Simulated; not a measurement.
# Cd (P6_3/mmc): lattice stability ahead of a resistivity run

The plan: relax Cd (P6_3/mmc), check its phonons, and, if the lattice is stable, compute its Eliashberg function and ρ(T).

Main program and level: unnamed code; DFT PBE, scalar-relativistic, plane waves, PAW.

## Step 1: The structure

Symmetry: P6_3/mmc, No. 194, hexagonal system. Conventional cell: a = 2.979 Å, b = 2.979 Å, c = 5.618 Å, α = 90.00°, β = 90.00°, γ = 120.00°. Nearest to Cd lie 12 Cd at 2.98 to 3.29 Å.

Structure file:

```cif
data_structure
_symmetry_space_group_name_H-M 'P 1'
_symmetry_Int_Tables_number 1
_cell_length_a 2.9789
_cell_length_b 2.9789
_cell_length_c 5.6177
_cell_angle_alpha 90.000
_cell_angle_beta 90.000
_cell_angle_gamma 120.000
_cell_volume 43.17
loop_
_atom_site_label
_atom_site_type_symbol
_atom_site_fract_x
_atom_site_fract_y
_atom_site_fract_z
_atom_site_occupancy
Cd1 Cd 0.33333 0.66667 0.25000 1
Cd2 Cd 0.66667 0.33333 0.75000 1
```

## Step 2: Relaxing cell and atoms

The structure is brought to rest under this functional.

input.yaml reads:

```yaml
crystal:
  lattice:
    - [2.97887, 0.0, 0.0]
    - [-1.489435, 2.5797770946, 0.0]
    - [0.0, 0.0, 5.61765]
  atoms:
    - { symbol: Cd, position: [0.3333333333, 0.6666666667, 0.25] }
    - { symbol: Cd, position: [0.6666666667, 0.3333333333, 0.75] }
kpoints:
  mp_grid: { grid: [12, 12, 6] }
hamiltonian:
  xc: pbe
scf:
  occupations: { method: gaussian, width: 0.1 }
output:
  forces: true
  stress: true
  eigenvalues: true
  write_density: true
  write_potential: true
  elf: true
  volumetric_format: npy
relax:
  adjacent_minimum: "off"
  f_tol: 0.005
  max_steps: 80
  cell: { stress_tol: 0.05 }
```

On the command line:

```bash
dft run input.yaml --threads 4 --pin off --max-ram 10240MiB --backend cpu --events-out ev --progress --plain --runs-dir out
```

Numbers of over 12 decimals in the logs are rounded to 6 here.

What it wrote:

```text
Engine: dft, x86_64-unknown-linux-gnu
Pseudopotentials: kind: paw
Pseudopotential: Cd, paw, valence charge 20, recommended cutoff 420 eV (normal), Cd.paw
Functional definition: PBE
  parameter kappa = 0.804
  parameter beta = 0.066725
  exchange = pbe_x(kappa = kappa, mu = beta*pi^2/3)
  correlation = pbe_c(beta = beta)
Crystal: 2 atoms, lattice volume = 43.171 Å³
Basis set: ecut = 420 eV, 835 PW (Γ), exchange–correlation on 40×40×80 points (8 copies of the dense FFT grid, shifted against one another)
Bands: 24, of which v1, the nominal top of the filled ones, is band 20 counted from 1 (19 counted from 0)
Symmetry: 24 space group operations
Space group: P63/mmc (ITA 194), of the structure as read, at distance tolerance 3.5e-5 Å
k-points: 76 of 864
Non-local potential: Cd, projectors of the file, l = 0: 3, l = 1: 2, l = 2: 2, l = 3: 1
PAW form: soft (Blöchl's): semilocal exchange-correlation on the pseudo side does not see the compensation charge
PAW one-centre angular grid: Cd, 590 points (default); XC on 64 Gauss nodes
Initial density: superposition of atomic densities (neutral atoms: chi_scale 0, normalization atom), corrected by the library's trained network
Initial wavefunctions: pseudopotential atomic-orbital guess
Functional: x = pbe(κ = 0.804, μ = 0.219515), c = pbe(β = 0.066725)
SCF iter   1: F=—  HF=-16508.883991 eV  |F-HF|=—  |Δ(HF+E_count)|=         —  Δρ=7.89e-4  dr2=2.29e-4  ethr=1.77e-3  ⟨swp⟩=5.5  Hψ=6952  notcnv=0
preconditioner: auto → Kerker (q_TF=auto, 2.694 Å⁻¹)  [metal: Δε(μ)=0.069 eV  Ē_g=13.286 eV  σ=0.100 eV  W_gap=0.37  n_scr=22 (ndim 8)  ℏωp=27.7 eV  f_vac=0.000  D(μ)=0.31/eV (n_scr^D=2)]
SCF iter   2: F=—  HF=-16508.884549 eV  |F-HF|=—  |Δ(HF+E_count)|=   5.58e-4  Δρ=5.05e-4  dr2=1.04e-4  ethr=5.74e-7  ⟨swp⟩=2.9  Hψ=4096  notcnv=0
SCF iter   3: F=—  HF=-16508.884565 eV  |F-HF|=—  |Δ(HF+E_count)|=   1.60e-5  Δρ=8.03e-5  dr2=3.35e-6  ethr=2.61e-7  ⟨swp⟩=2.6  Hψ=2847  notcnv=0
SCF iter   4: F=—  HF=-16508.884570 eV  |F-HF|=—  |Δ(HF+E_count)|=   4.76e-6  Δρ=4.88e-5  dr2=5.79e-7  ethr=8.38e-9  ⟨swp⟩=2.0  Hψ=2767  notcnv=0
iter 5 did not close the SCF: its close was put off for the readings that it lacked (scf_convergence_deferred on its scf_iter line)
SCF iter   5: F=-16508.884570 eV  HF=-16508.884570 eV  |F-HF|=3.35e-8  |Δ(HF+E_count)|=   2.38e-8  Δρ=1.31e-5  dr2=3.44e-8  ethr=1.45e-9  ⟨swp⟩=2.4  Hψ=3241  notcnv=0
SCF iter   6: F=-16508.884570 eV  HF=-16508.884570 eV  |F-HF|=8.99e-10  |Δ(HF+E_count)|=   4.24e-8  Δρ=2.32e-6  dr2=1.47e-9  ethr=8.60e-11  ⟨swp⟩=4.3  Hψ=9512  notcnv=0
SCF 1 converged in 6 iterations: F = -16508.884570 eV  dr2 = 1.47e-9
  greatest PAW one-centre occupation: 1.000 electrons in one spin orbital (limit 2), on the Cd atom at site 1 (counted from 0), in its partial waves of l = 0
relax step   1: F+E_penalty+E_count = -16508.88457023 eV  Δ(F+E_penalty+E_count) = +0.000e0 eV  max|allowed force component| = 4.163e-17 eV/Å  Δτ_max = 0.0000 Å  P = +2.951 GPa  Ω = 43.171 Å³  (6 SCF iters, dr2 threshold 1.00e-7 eV, accepted)
Crystal: 2 atoms, lattice volume = 46.362 Å³
Basis set: ecut = 420 eV, 859 PW (Γ), exchange–correlation on 40×40×80 points (8 copies of the dense FFT grid, shifted against one another)
Initial density: handed on by an earlier stage of this run
Initial wavefunctions: those handed on with the density
iter 1 solved again at ethr=1.03e-5 eV; its pass at ethr=3.10e-3 eV (dr2=4.12e-3 eV) is discarded
SCF iter   1: F=—  HF=-16508.914686 eV  |F-HF|=—  |Δ(HF+E_count)|=         —  Δρ=3.04e-3  dr2=4.88e-3  ethr=1.03e-5  ⟨swp⟩=2.1  Hψ=9880  notcnv=0
preconditioner: auto → Kerker (q_TF=auto, 2.662 Å⁻¹)  [metal: Δε(μ)=0.070 eV  Ē_g=12.949 eV  σ=0.100 eV  W_gap=0.38  n_scr=22 (ndim 8)  ℏωp=26.7 eV  f_vac=0.000  D(μ)=0.55/eV (n_scr^D=2)]
SCF iter   2: F=—  HF=-16508.913437 eV  |F-HF|=—  |Δ(HF+E_count)|=   1.25e-3  Δρ=1.31e-3  dr2=1.11e-3  ethr=1.03e-5  ⟨swp⟩=2.2  Hψ=2557  notcnv=0
SCF iter   3: F=—  HF=-16508.913140 eV  |F-HF|=—  |Δ(HF+E_count)|=   2.97e-4  Δρ=5.15e-4  dr2=1.40e-4  ethr=2.77e-6  ⟨swp⟩=2.3  Hψ=2450  notcnv=0
SCF iter   4: F=—  HF=-16508.913135 eV  |F-HF|=—  |Δ(HF+E_count)|=   4.89e-6  Δρ=1.37e-4  dr2=5.95e-6  ethr=3.49e-7  ⟨swp⟩=2.0  Hψ=2529  notcnv=0
SCF iter   5: F=—  HF=-16508.913137 eV  |F-HF|=—  |Δ(HF+E_count)|=   1.39e-6  Δρ=2.68e-5  dr2=3.56e-7  ethr=1.49e-8  ⟨swp⟩=2.1  Hψ=2825  notcnv=0
SCF iter   6: F=-16508.913137 eV  HF=-16508.913137 eV  |F-HF|=2.76e-10  |Δ(HF+E_count)|=   7.60e-8  Δρ=6.14e-6  dr2=2.14e-8  ethr=5.00e-10  ⟨swp⟩=8.8  Hψ=10824  notcnv=0
SCF 2 converged in 6 iterations: F = -16508.913137 eV  dr2 = 2.14e-8
relax step   2: F+E_penalty+E_count = -16508.91313674 eV  Δ(F+E_penalty+E_count) = -2.857e-2 eV  max|allowed force component| = 2.174e-16 eV/Å  Δτ_max = 0.0000 Å  P = -0.433 GPa  Ω = 46.362 Å³  energy of the carried Pulay correction = -1.222e-3 eV  (6 SCF iters, dr2 threshold 2.00e-7 eV, accepted)
Crystal: 2 atoms, lattice volume = 46.247 Å³
iter 1 solved again at ethr=3.51e-7 eV; its pass at ethr=3.10e-3 eV (dr2=1.41e-4 eV) is discarded
SCF iter   1: F=—  HF=-16508.916336 eV  |F-HF|=—  |Δ(HF+E_count)|=         —  Δρ=5.06e-4  dr2=1.37e-4  ethr=3.51e-7  ⟨swp⟩=2.1  Hψ=10238  notcnv=0
preconditioner: auto → Kerker (q_TF=auto, 2.663 Å⁻¹)  [metal: Δε(μ)=0.086 eV  Ē_g=12.944 eV  σ=0.100 eV  W_gap=0.40  n_scr=22 (ndim 8)  ℏωp=26.7 eV  f_vac=0.000  D(μ)=0.58/eV (n_scr^D=2)]
SCF iter   2: F=—  HF=-16508.916303 eV  |F-HF|=—  |Δ(HF+E_count)|=   3.30e-5  Δρ=2.91e-4  dr2=5.25e-5  ethr=3.44e-7  ⟨swp⟩=1.3  Hψ=2034  notcnv=0
SCF iter   3: F=—  HF=-16508.916295 eV  |F-HF|=—  |Δ(HF+E_count)|=   8.08e-6  Δρ=9.59e-5  dr2=6.69e-6  ethr=1.31e-7  ⟨swp⟩=1.3  Hψ=2134  notcnv=0
SCF iter   4: F=—  HF=-16508.916294 eV  |F-HF|=—  |Δ(HF+E_count)|=   9.16e-7  Δρ=2.38e-5  dr2=4.06e-7  ethr=1.67e-8  ⟨swp⟩=2.4  Hψ=2699  notcnv=0
SCF iter   5: F=-16508.916294 eV  HF=-16508.916294 eV  |F-HF|=1.17e-9  |Δ(HF+E_count)|=   1.01e-7  Δρ=8.02e-6  dr2=1.64e-8  ethr=5.00e-10  ⟨swp⟩=8.1  Hψ=11127  notcnv=0
SCF 3 converged in 5 iterations: F = -16508.916294 eV  dr2 = 1.64e-8
relax step   3: F+E_penalty+E_count = -16508.91629416 eV  Δ(F+E_penalty+E_count) = -3.157e-3 eV  max|allowed force component| = 3.990e-17 eV/Å  Δτ_max = 0.0000 Å  P = -0.174 GPa  Ω = 46.247 Å³  energy of the carried Pulay correction = -1.171e-3 eV  (5 SCF iters, dr2 threshold 2.00e-7 eV, accepted)
[...]
relax step   4: F+E_penalty+E_count = -16508.91678671 eV  Δ(F+E_penalty+E_count) = -4.926e-4 eV  max|allowed force component| = 1.203e-16 eV/Å  Δτ_max = 0.0000 Å  P = +0.071 GPa  Ω = 46.173 Å³  energy of the carried Pulay correction = -1.137e-3 eV  (4 SCF iters, dr2 threshold 2.00e-7 eV, accepted)
[...]
relax step   5: F+E_penalty+E_count = -16508.91682787 eV  Δ(F+E_penalty+E_count) = -4.116e-5 eV  max|allowed force component| = 7.401e-17 eV/Å  Δτ_max = 0.0000 Å  P = +0.002 GPa  Ω = 46.202 Å³  energy of the carried Pulay correction = -1.149e-3 eV  (4 SCF iters, dr2 threshold 4.91e-8 eV, accepted)
Basis set: ecut = 420 eV, 859 PW (Γ), exchange–correlation on 48×48×80 points (8 copies of the dense FFT grid, shifted against one another)
Initial wavefunctions: pseudopotential atomic-orbital guess (no wavefunctions were taken with the density)
iter 1 solved again at ethr=9.72e-9 eV; its pass at ethr=3.10e-3 eV (dr2=3.89e-6 eV) is discarded
SCF iter   1: F=—  HF=-16508.917821 eV  |F-HF|=—  |Δ(HF+E_count)|=         —  Δρ=1.75e-4  dr2=2.45e-6  ethr=9.72e-9  ⟨swp⟩=3.1  Hψ=11924  notcnv=0
preconditioner: auto → Resta (q_TF=auto, 2.664 Å⁻¹)  ε∞=5.3  [insulator: Δε(μ)=0.170 eV  Ē_g=12.966 eV  σ=0.100 eV  W_gap=0.61  n_scr=22 (ndim 8)  ℏωp=26.8 eV  f_vac=0.000  D(μ)=0.58/eV (n_scr^D=2)  ε∞_Penn≈5.3]
SCF iter   2: F=—  HF=-16508.917814 eV  |F-HF|=—  |Δ(HF+E_count)|=   7.77e-6  Δρ=8.34e-5  dr2=5.85e-7  ethr=6.13e-9  ⟨swp⟩=2.5  Hψ=3345  notcnv=0
SCF iter   3: F=—  HF=-16508.917814 eV  |F-HF|=—  |Δ(HF+E_count)|=   4.47e-7  Δρ=2.10e-5  dr2=3.51e-8  ethr=1.46e-9  ⟨swp⟩=2.9  Hψ=2672  notcnv=0
SCF iter   4: F=—  HF=-16508.917814 eV  |F-HF|=—  |Δ(HF+E_count)|=   3.12e-8  Δρ=1.41e-6  dr2=2.59e-10  ethr=8.77e-11  ⟨swp⟩=2.0  Hψ=2668  notcnv=0
SCF iter   5: F=-16508.917814 eV  HF=-16508.917814 eV  |F-HF|=7.28e-12  |Δ(HF+E_count)|=  4.29e-10  Δρ=8.88e-8  dr2=1.31e-12  ethr=1.00e-12  ⟨swp⟩=5.0  Hψ=7569  notcnv=0
SCF 6 converged in 5 iterations: F = -16508.917814 eV  dr2 = 1.31e-12
relax step   6: F+E_penalty+E_count = -16508.91781415 eV  Δ(F+E_penalty+E_count) = -9.863e-4 eV  max|allowed force component| = 7.401e-17 eV/Å  Δτ_max = 0.0000 Å  P = -0.011 GPa  Ω = 46.202 Å³  stress off target by 2.26e-2 GPa  SCF on the basis re-selected at this cell (its energy is not comparable with the rows above)  (5 SCF iters)
basis re-selected at this cell: Δ(F+E_penalty+E_count) = -9.863e-4 eV, ΔP = -0.013 GPa vs the last step (what re-selecting the basis moved, of the pressure what is left beyond the Pulay correction that the steps carried, after the strain that the cell walked since its last selection, with what the two solves' SCF thresholds leave and, on support functions, any second-order correction that the steps lacked; it is no measure of the basis error at this ecutwfc). The dense FFT grid was sized anew with the basis: this SCF ran on 24×24×40 points, the steps before it on 20×20×40, so part of this shift can come from that change (see relax.cell in the input reference). [rest of the remark cut]
SCF converged after 5 iterations
Free energy (F): -16508.917814 eV
Harris-Foulkes:  -16508.917814 eV  (|F-HF|=7.28e-12)
Internal energy: -16508.914918 eV  (E = F + TS)
E sigma→0 (E₀):  -16508.916366 eV
Entropy (-TS):   -0.002896 eV (-1.448 meV/atom)
Fermi energy:    13.412605 eV
--- Per-component energies (eV) ---
  E_band       = -834.254816
  E_kinetic    = 1009.039784
  E_local      = -6133.143760  (includes V_loc(G=0)·N_el)
  E_nonlocal   = 64.061670
  E_hartree    = 2873.158007
  E_xc         = -354.012255
  E_vxc        = -444.007053  (∫ρ·V_xc dr)
  E_paw        = -8164.049356  (= ΣΔE_a)
  E_vpaw       = -1076.521491  (= ΣTr[D̂ρ^β])
  E_aug_tail   = 0.000027  (compensation charges beyond the density's cutoff)
  E_ewald      = -5803.969036
  E_smearing   = -0.002896  (= −TS)
  E_closure    = -0.000000  (closes the sum)
  Σ components = -16508.917814   (vs F -16508.917814, Δ=0.00e0)
--- Forces (eV/Å), atoms counted from 1 ---
  atom   1  Cd    -0.00000000    -0.00000000     0.00000000
  atom   2  Cd     0.00000000     0.00000000    -0.00000000
  max |Σ_I F_I| component: 9.25e-18 eV/Å
--- Stress (GPa, compression-positive) ---
       -0.004950       0.000000       0.000000
       -0.000000      -0.004950      -0.000000
        0.000000      -0.000000      -0.022595
  P = ⅓ Tr σ = -0.0108 GPa (-0.108 kbar)
--- Band table (eV; the first three rows and the last of 76) ---
  k-point 0: bands = [... 16 lower, 5.0353, 5.0353, 5.0831, 9.9239, 10.5925, 22.2923, 26.5633, 27.3597]
  k-point 1: bands = [... 16 lower, 5.0259, 5.0259, 5.2299, 8.6773, 12.0837, 20.9420, 27.3671, 27.9871]
  k-point 2: bands = [... 16 lower, 4.9989, 4.9989, 5.6695, 7.4064, 14.0836, 18.6308, 27.4368, 27.9008]
  k-point 75: bands = [... 16 lower, 4.9872, 4.9872, 14.7181, 14.7181, 14.9864, 14.9864, 15.3739, 15.3739]
--- Relaxed structure (5 steps of the walk, 5 accepted, 1 SCFs on fresh bases) ---
  F+E_penalty+E_count = -16508.91781415 eV   max|allowed force component| = 7.401e-17 eV/Å   (the final SCF, on the basis selected at the relaxed cell)
  cell:  # Å, volume = 46.2024 Å³
    - [2.998200, 0, 0]
    - [-1.499100, 2.596517, 3.0054535186584693e-18]
    - [0, 6.544591001496317e-18, 5.934888]
  atoms:
    - { symbol: Cd, position: [0.333333, 0.666667, 0.25] }
    - { symbol: Cd, position: [0.666667, 0.333333, 0.75] }
```

Elapsed: 5.3 s, on 4 threads of Intel Xeon Platinum 8488C (Sapphire Rapids), shared host; peak memory 0.46 GiB.

The steps of the relaxation:

```tsv
step	energy less that of the first step (eV)	largest force component (eV/Å)	pressure (GPa)	volume (Å³)
1	0.0000	0.0000	2.95	43.17
2	-0.0286	0.0000	-0.43	46.36
3	-0.0317	0.0000	-0.17	46.25
4	-0.0322	0.0000	0.07	46.17
5	-0.0323	0.0000	0.00	46.20
6*	-0.0332	0.0000	-0.01	46.20
```

Relaxation steps marked * repeat the geometry before them on a plane-wave basis chosen anew for their cell, so energy and pressure can jump there.

Forces are held to the 24 operations that the run works with; a distortion that breaks them can't arise in this run.

```tsv
conventional cell, symmetrised	before	after	change
a (Å)	2.979	2.998	+0.6 %
b (Å)	2.979	2.998	+0.6 %
c (Å)	5.618	5.935	+5.6 %
volume (Å³/atom)	21.59	23.10	+7.0 %
```

The relaxed structure:

```xyz
2
Lattice="2.9982 0.0000 0.0000 -1.4991 2.5965 0.0000 0.0000 0.0000 5.9349" Properties=species:S:1:pos:R:3 pbc="T T T"
Cd    0.0000    1.7310    1.4837
Cd    1.4991    0.8655    4.4512
```

This step gave:

- pressure: -0.01083 GPa
- volume per atom: 23.10 Å³
- metallic on mesh: yes
- gap on the k-mesh: 0 eV

ELF in the ac plane at fractional y = 0.333, with atoms of Cd within 0.2 Å of it. It is the smooth field of the valence electrons, not physical close to the nuclei.

Ten even steps from '_' (0.15) to '@' (0.91):
```
______________________________
______________________________
________________..::::::..____
____....______..----------..__
____....____..--==++++++==--..
____....____::==++##%%##++==::
..__....__..::==**@@@@@@**==::
..__....__..::==**@@@@@@**==::
____....____::==++##%%##++==::
____....____..--==++++++==--..
____....______..----------..__
________________..::::::..____
______________________________
______________________________
______________________________
______________________________
____________________..________
________________..........____
________________....::....____
____....________..::::::..____
__........______..::::::..____
....::::....____..::::::..____
....::::....____..::::::..____
__........______..::::::..____
____....________..::::::..____
________________....::....____
________________..........____
____________________..________
______________________________
______________________________
```
Columns run along a (3.0 Å), rows up along c (5.9 Å). Atoms in or near the plane, at fractional coordinates: Cd at (0.67, 0.75).

Valence density in the ac plane at fractional y = 0.333, with atoms of Cd within 0.2 Å of it. It is the smooth field of the valence electrons, not physical close to the nuclei.

Ten steps, logarithmic in the rise over the least value, from '0' (0 e/Å³) to '9' (25 e/Å³):
```
000000000000000
000000001111100
000000112333211
100001134555431
100001246777642
210012367898763
210012468999864
210012468999864
210012367898763
100001246777642
100001134555431
000000112333211
000000001111100
000000000000000
000000000000000
000000000000000
000000000000000
000000000000000
111111000000000
122221100000001
223322100000001
233332110000011
233332110000011
223322100000001
122221100000001
111111000000000
000000000000000
000000000000000
000000000000000
000000000000000
```
Columns run along a (3.0 Å), rows up along c (5.9 Å). Atoms in or near the plane, at fractional coordinates: Cd at (0.67, 0.75).

Electrostatic potential energy in the ac plane at fractional y = 0.333, with atoms of Cd within 0.2 Å of it. With pseudopotentials it is smooth inside the atoms' cores, unlike the true potential.

Ten even steps from '0' (-16 eV) to '9' (16 eV):
```
999999999888999
999999988777889
999999875434578
899998642212246
789987421000124
689986310000013
589985210000012
589985210000012
689986310000013
789987421000124
899998642212246
999999875434578
999999988777889
999999999888999
999999999999999
999999999999999
999999999999999
988889999999999
877778999999999
765567899999998
654456789999987
543345789999987
543345789999987
654456789999987
765567899999998
877778999999999
988889999999999
999999999999999
999999999999999
999999999999999
```
Columns run along a (3.0 Å; values clipped at the 3rd and 97th percentile), rows up along c (5.9 Å). Atoms in or near the plane, at fractional coordinates: Cd at (0.67, 0.75).

The largest force is now zero by symmetry and the largest stress component 0.023 GPa.

## Step 3: Tight relaxation

No force is left; the cell is relaxed once more with another smearing and tight thresholds.

input.yaml reads:

```yaml
crystal:
  lattice:
    - [2.998199777, 0.0, 0.0]
    - [-1.4990998885, 2.5965171725, 0.0]
    - [0.0, 0.0, 5.9348878885]
  atoms:
    - { symbol: Cd, position: [0.3333333333, 0.6666666667, 0.25] }
    - { symbol: Cd, position: [0.6666666667, 0.3333333333, 0.75] }
kpoints:
  mp_grid: { grid: [12, 12, 6] }
hamiltonian:
  xc: pbe
scf:
  occupations: { method: methfessel_paxton, width: 0.2 }
output:
  forces: true
  stress: true
  eigenvalues: true
relax:
  adjacent_minimum: "off"
  f_tol: 0.001
  max_steps: 60
  cell: { stress_tol: 0.01 }
```

What it wrote:

```text
[the first part of the log is left out]
  E_hartree    = 2872.491244
  E_xc         = -354.015482
  E_vxc        = -444.011598  (∫ρ·V_xc dr)
  E_paw        = -8164.048632  (= ΣΔE_a)
  E_vpaw       = -1076.519844  (= ΣTr[D̂ρ^β])
  E_aug_tail   = 0.000027  (compensation charges beyond the density's cutoff)
  E_ewald      = -5804.897995
  E_smearing   = -0.001109  (= −TS)
  E_closure    = -0.000000  (closes the sum)
  Σ components = -16508.916991   (vs F -16508.916991, Δ=0.00e0)
[...]
--- Stress (GPa, compression-positive) ---
        0.001655       0.000000       0.000000
        0.000000       0.001655       0.000000
        0.000000       0.000000      -0.006630
  P = ⅓ Tr σ = -0.0011 GPa (-0.011 kbar)
--- Band table (eV; the first three rows and the last of 76) ---
[...]
--- Relaxed structure (2 steps of the walk, 2 accepted, 1 SCFs on fresh bases) ---
[...]
cell:  # Å, volume = 46.1834 Å³
    - [2.998107, 0.0, 0.0]
    - [-1.499054, 2.596437, 0.0]
    - [0.0, 0.0, 5.932820]
  atoms:
    - { symbol: Cd, position: [0.333333, 0.666667, 0.25] }
    - { symbol: Cd, position: [0.666667, 0.333333, 0.750000] }
```

Run time: 2.5 s. Hardware: 4 threads; peak memory 0.44 GiB; 8.4 s of CPU time.

Little changed from the start: no atom moved by 0.005 Å and no cell edge by 0.1 %.

Numbers from this step:

- pressure: -0.001106 GPa
- volume per atom: 23.09 Å³

The largest force is now zero by symmetry and the largest stress component 0.0066 GPa, small enough for phonons.

(Continued in part 2 of 3.)

[Logs are printed without paths, hosts, clocks, repeated set-up lines and the standing remarks that a program may print on its own settings, such as how far it seeks lower states.]

[Hosts, paths, dates, database ids (printed as entryN), source tags and the programs' standing remarks are cut or masked in the printed files.]
